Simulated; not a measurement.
# Pt(111) / 5.0 Å vacuum / Pt(111): how fine must the k-mesh be?

How does the current of Pt(111) / 5.0 Å vacuum / Pt(111) move with the k-mesh?

Program: an electronic-structure code. Level of theory: plane-wave DFT, PBE, PAW files; density and current solved under bias between two reservoirs (Landauer), atoms on ideal sites. Results are calculated unless marked as measured.

This is a report of a sequence of runs, with most program output left out.

## (1) The structure

The cell holds 22 atoms: 22 Pt. Cell: a = 2.773 Å, b = 2.773 Å, c = 64.285 Å, α = 90.0°, β = 90.0°, γ = 120.0°. It derives from Pt. Regions: left lead, 11 atoms (11 Pt); right lead, 11 atoms (11 Pt). Vacuum lies along c.

## (2) Transmission mesh of span 12 Å

This rung takes 5×5 points for the density and 6×6 for the transmission; the ladder names a rung by the width, 12 Å, that the transmission's count times the spacing of lattice rows has to reach. The coarsest rung comes first, to see how wrong a quick look can be.

File input.yaml:

```yaml
crystal:
  lattice:
    - [2.7731313745, 0.0, 0.0]
    - [-1.3865656872, 2.4016022183, 0.0]
    - [0.0, 0.0, 64.2850457142]
  atoms:
    - { symbol: Pt, position: [0.0, 0.0, 0.1088900213] }
    - { symbol: Pt, position: [0.3333333333, 0.6666666667, 0.1441120899] }
    - { symbol: Pt, position: [0.6666666667, 0.3333333333, 0.1793341584] }
    - { symbol: Pt, position: [0.0, 0.0, 0.2145562269] }
    - { symbol: Pt, position: [0.3333333333, 0.6666666667, 0.2497782955] }
    - { symbol: Pt, position: [0.6666666667, 0.3333333333, 0.285000364] }
    - { symbol: Pt, position: [0.0, 0.0, 0.3202224325] }
    - { symbol: Pt, position: [0.3333333333, 0.6666666667, 0.3554445011] }
    - { symbol: Pt, position: [0.6666666667, 0.3333333333, 0.3906665696] }
    - { symbol: Pt, position: [0.0, 0.0, 0.4258886381] }
    - { symbol: Pt, position: [0.3333333333, 0.6666666667, 0.4611107067] }
    - { symbol: Pt, position: [0.0, 0.0, 0.5388892933] }
    - { symbol: Pt, position: [0.3333333333, 0.6666666667, 0.5741113619] }
    - { symbol: Pt, position: [0.6666666667, 0.3333333333, 0.6093334304] }
    - { symbol: Pt, position: [0.0, 0.0, 0.6445554989] }
    - { symbol: Pt, position: [0.3333333333, 0.6666666667, 0.6797775675] }
    - { symbol: Pt, position: [0.6666666667, 0.3333333333, 0.714999636] }
    - { symbol: Pt, position: [0.0, 0.0, 0.7502217045] }
    - { symbol: Pt, position: [0.3333333333, 0.6666666667, 0.7854437731] }
    - { symbol: Pt, position: [0.6666666667, 0.3333333333, 0.8206658416] }
    - { symbol: Pt, position: [0.0, 0.0, 0.8558879101] }
    - { symbol: Pt, position: [0.3333333333, 0.6666666667, 0.8911099787] }
kpoints:
  mp_grid: { grid: [5, 5, 1] }
hamiltonian:
  xc: pbe
scf:
  occupations: { method: fermi_dirac, width: 0.1 }
  max_iter: 80
output:
  current_voltage:
    leads: [[4, 5], [15, 16]]
    bias: [0.5]
    kmesh: [6, 6]
    de: 0.036
    electrode_ends: [10, 11]
  write_potential: true
  write_density: true
  volumetric_format: npy
```

Started as:

```
> dft run input.yaml --threads 4 --pin off --max-ram 15360MiB --backend cpu --events-out ev --progress --plain --runs-dir out
```

Elapsed: 2 min, on 4 threads of Arm Neoverse V1, shared host; peak memory 2.7 GiB.

The run finished; it serves as a test, and its numbers are not taken as the result.

## (3) Transmission mesh of span 25 Å

This rung takes 8×8 points for the density and 12×12 for the transmission; the ladder names a rung by the width, 25 Å, that the transmission's count times the spacing of lattice rows has to reach.

input.yaml: that of step 2 with these lines changed.

```diff
@@ -29,3 +29,3 @@
 kpoints:
-  mp_grid: { grid: [5, 5, 1] }
+  mp_grid: { grid: [8, 8, 1] }
 hamiltonian:
@@ -39,3 +39,3 @@
     bias: [0.5]
-    kmesh: [6, 6]
+    kmesh: [12, 12]
     de: 0.036
```

The job ended after 4 min (4 threads; peak memory 3.2 GiB).

The run finished; it serves as a test, and its numbers are not taken as the result.

## (4) Transmission mesh of span 50 Å

This rung takes 8×8 points for the density and 22×22 for the transmission; the ladder names a rung by the width, 50 Å, that the transmission's count times the spacing of lattice rows has to reach.

input.yaml: that of step 3 with these lines changed.

```diff
@@ -39,3 +39,3 @@
     bias: [0.5]
-    kmesh: [12, 12]
+    kmesh: [22, 22]
     de: 0.036
```

Elapsed: 5.2 min, on 4 threads; peak memory 3.2 GiB; 19 min of CPU time.

This step gave:

```yaml
free_energy: -275504.0592 eV
energy_at_zero_smearing: -275503.4044 eV
fermi_energy: 16.82 eV
conductance_at_0_v: 3.99e13 S/m²
conductance_at_0_v_per_cell: 0.03430 G₀
current_at_0p5_v: 1.38e-6 A
voltage_drop_at_0p5_v: 0.4952 V
cell_area: 6.660 Å²
i_v_at_the_lowest_positive_bias_per_cell: 0.03552 G₀
```

Cell area 6.660 Å². Table of current through one cell, I by bias:

```
bias (V)  current through one cell, I (μA)
   0.000                                 0
   0.500                              1.38
```

Curves for up to five of the biases; the window between the two Fermi levels is ±V/2. The transmission per spin, zone mean by energy, zero at the mean Fermi level; read off at these points:

```
energy (eV)     0 V   0.5 V
     -0.540       -  0.0453
     -0.504       -  0.0438
     -0.432       -  0.0475
     -0.396       -  0.0540
     -0.324       -  0.0487
     -0.288  0.0579  0.0484
     -0.216  0.0487  0.0403
     -0.180  0.0460  0.0380
     -0.144  0.0454  0.0370
     -0.072  0.0383  0.0355
     -0.036  0.0376  0.0368
      0.000  0.0349  0.0342
      0.036  0.0298  0.0350
      0.072  0.0296  0.0338
      0.144  0.0287  0.0332
      0.180  0.0289  0.0336
      0.216  0.0296  0.0316
      0.288  0.0296  0.0291
      0.324       -  0.0296
      0.396       -  0.0307
      0.432       -  0.0314
      0.504       -  0.0281
      0.540       -  0.0285
```

The open channels of the leads at 0 V, zone mean by energy, zero at the Fermi level:

```
energy (eV)  channels left  channels right
     -0.288           1.84            1.84
     -0.252           1.96            1.96
     -0.216              2               2
     -0.180           1.99            1.99
     -0.144           2.09            2.09
     -0.108           1.98            1.98
     -0.072           1.90            1.90
     -0.036           1.94            1.94
      0.000           1.90            1.88
      0.036           1.62            1.62
      0.072           1.51            1.51
      0.108           1.41            1.41
      0.144           1.32            1.32
      0.180           1.27            1.27
      0.216           1.28            1.28
      0.252           1.12            1.12
      0.288           1.04            1.04
```

Table of Hartree potential energy less that at 0 V, planar mean, 0.5 V by z:

z (Å), Hartree potential energy less that at 0 V, planar mean, 0.5 V (eV) and a bar from the least value:
```
        0     -0.002 ###############
        2      0.091 ####################
        4      0.183 ##########################
        6      0.250 ##############################
        8      0.251 ##############################
       10      0.251 ##############################
       12      0.251 ##############################
       14      0.251 ##############################
       16      0.251 ##############################
       18      0.250 ##############################
       20      0.248 ##############################
       22      0.248 ##############################
       24      0.247 ##############################
       26      0.247 ##############################
       28      0.245 ##############################
       30      0.246 ##############################
       32      0.017 ################
       34     -0.243 
       36     -0.244 
       38     -0.246 
       40     -0.247 
       42     -0.246 
       44     -0.248 
       46     -0.249 
       48     -0.248 
       50     -0.248 
       52     -0.249 
       54     -0.248 
       56     -0.248 
       58     -0.250 
       60     -0.198 ###
       62     -0.107 #########
       64     -0.015 ##############
```

The biased cycles converged, and the potential of a lead differs from one period to the next by at most 27 meV, within some hundredths of an eV as wanted.

## (5) Transmission mesh of span 90 Å

This rung takes 12×12 points for the density and 38×38 for the transmission; the ladder names a rung by the width, 90 Å, that the transmission's count times the spacing of lattice rows has to reach.

input.yaml: that of step 4 with these lines changed.

```diff
@@ -29,3 +29,3 @@
 kpoints:
-  mp_grid: { grid: [8, 8, 1] }
+  mp_grid: { grid: [12, 12, 1] }
 hamiltonian:
@@ -39,3 +39,3 @@
     bias: [0.5]
-    kmesh: [22, 22]
+    kmesh: [38, 38]
     de: 0.036
```

Run time: 11 min. Hardware: 4 threads; peak memory 3.8 GiB; 41 min of CPU time.

Numbers from this step:

- free energy: -275504.3466 eV
- energy at zero smearing: -275503.7593 eV
- Fermi energy: 16.84 eV
- conductance at 0 V: 4.06e13 S/m²
- conductance at 0 V per cell: 0.03492 G₀
- current at 0.5 V: 1.35e-6 A
- voltage drop at 0.5 V: 0.4947 V
- I/V at the lowest positive bias, per cell: 0.03477 G₀

Cell area 6.660 Å². The current through one cell, I by bias:

```
bias (V)  current through one cell, I (μA)
   0.000                                 0
   0.500                              1.35
```

Curves for up to five of the biases; the window between the two Fermi levels is ±V/2. The transmission per spin, zone mean by energy, zero at the mean Fermi level; read off at these points:

```
energy (eV)     0 V   0.5 V
     -0.540       -  0.0516
     -0.504       -  0.0509
     -0.468       -  0.0538
     -0.432       -  0.0515
     -0.396       -  0.0469
     -0.360       -  0.0461
     -0.324       -  0.0441
     -0.288  0.0526  0.0426
     -0.252  0.0495  0.0420
     -0.216  0.0531  0.0386
     -0.180  0.0499  0.0375
     -0.144  0.0453  0.0382
     -0.108  0.0426  0.0382
     -0.072  0.0391  0.0371
     -0.036  0.0393  0.0370
      0.000  0.0353  0.0356
      0.036  0.0308  0.0343
      0.072  0.0295  0.0326
      0.108  0.0295  0.0312
      0.144  0.0287  0.0302
      0.180  0.0287  0.0298
      0.216  0.0292  0.0292
      0.252  0.0290  0.0281
      0.288  0.0289  0.0278
      0.324       -  0.0282
      0.360       -  0.0285
      0.396       -  0.0288
      0.432       -  0.0289
      0.468       -  0.0289
      0.504       -  0.0291
      0.540       -  0.0294
```

Open channels of the leads at 0 V, zone mean against energy, zero at the Fermi level:

```
energy (eV)  channels left  channels right
     -0.288           1.92            1.92
     -0.252              2               2
     -0.216           2.06            2.06
     -0.180           2.05            2.05
     -0.144           2.02            2.02
     -0.108           1.95            1.95
     -0.072           1.88            1.88
     -0.036           1.81            1.81
      0.000           1.76            1.76
      0.036           1.63            1.63
      0.072           1.50            1.50
      0.108           1.42            1.42
      0.144           1.27            1.27
      0.180           1.20            1.20
      0.216           1.14            1.14
      0.252           1.09            1.09
      0.288           1.02            1.02
```

Hartree potential energy less that at 0 V, planar mean, 0.5 V against z:

z (Å), Hartree potential energy less that at 0 V, planar mean, 0.5 V (eV) and a bar from the least value:
```
        0     -0.001 ###############
        2      0.091 ####################
        4      0.183 ##########################
        6      0.249 ##############################
        8      0.250 ##############################
       10      0.250 ##############################
       12      0.250 ##############################
       14      0.250 ##############################
       16      0.250 ##############################
       18      0.249 ##############################
       20      0.247 ##############################
       22      0.247 ##############################
       24      0.247 ##############################
       26      0.247 ##############################
       28      0.246 ##############################
       30      0.244 ##############################
       32      0.025 ################
       34     -0.244 
       36     -0.244 
       38     -0.247 
       40     -0.247 
       42     -0.247 
       44     -0.248 
       46     -0.249 
       48     -0.249 
       50     -0.249 
       52     -0.249 
       54     -0.249 
       56     -0.249 
       58     -0.249 
       60     -0.196 ###
       62     -0.106 #########
       64     -0.014 ##############
```

The conductance at 0 V is 4.1e13 S/m², 1.8 % over the 4.0e13 S/m² of the last finished run.

## (6) The ladder

This step: plane-wave DFT, PBE, PAW files; density and current solved under bias between two reservoirs (Landauer), atoms on ideal sites; current against the mesh across the current.

The current at 0.5 V by span of the transmission's mesh:

```
span of the transmission's mesh (Å)  current at 0.5 V (μA)
                               12.0                   1.10
                               25.0                   1.23
                               50.0                   1.38
                               90.0                   1.35
```

The conductance at 0 V by span of the transmission's mesh:

```
span of the transmission's mesh (Å)  conductance at 0 V (S/m²)
                               12.0                     3.3e13
                               25.0                     3.6e13
                               50.0                     4.0e13
                               90.0                     4.1e13
```

## (7) Outcome

| Item | Value |
| --- | --- |
| current at 0.5 V, least span asked of the mesh across the current 50 Å | 1.376 µA |
| current at 0.5 V, least span asked of the mesh across the current 90 Å | 1.347 µA |

In words: Over the ladder the current at 0.5 V spans 25 %. Against the dearest finished run (11 min), the cheapest (2 min) is 18 % off in the current and the next-dearest (5.2 min) 2.2 %. The dearest run is a reference, not a converged limit. Both meshes change along the ladder, but the two middle rungs share the density's mesh: between them the current moves by 12 %, the effect of the transmission's mesh alone. On every other k-point the current of the dearest run differs by up to 3.0 % (at 0.5 V), a sign, though no proof, that the mesh serves. The drop across the junction at 0.5 V runs from 0.495 to 0.496 V, and the leads' misfit from 23 to 27 meV. Spin-orbit coupling is left out, which matters for Pt.

[Logs are printed without paths, hosts, clocks, repeated set-up lines and the standing remarks that a program may print on its own settings, such as how far it seeks lower states.]

[Hosts, paths, dates, database ids (printed as entryN), source tags and the programs' standing remarks are cut or masked in the printed files.]
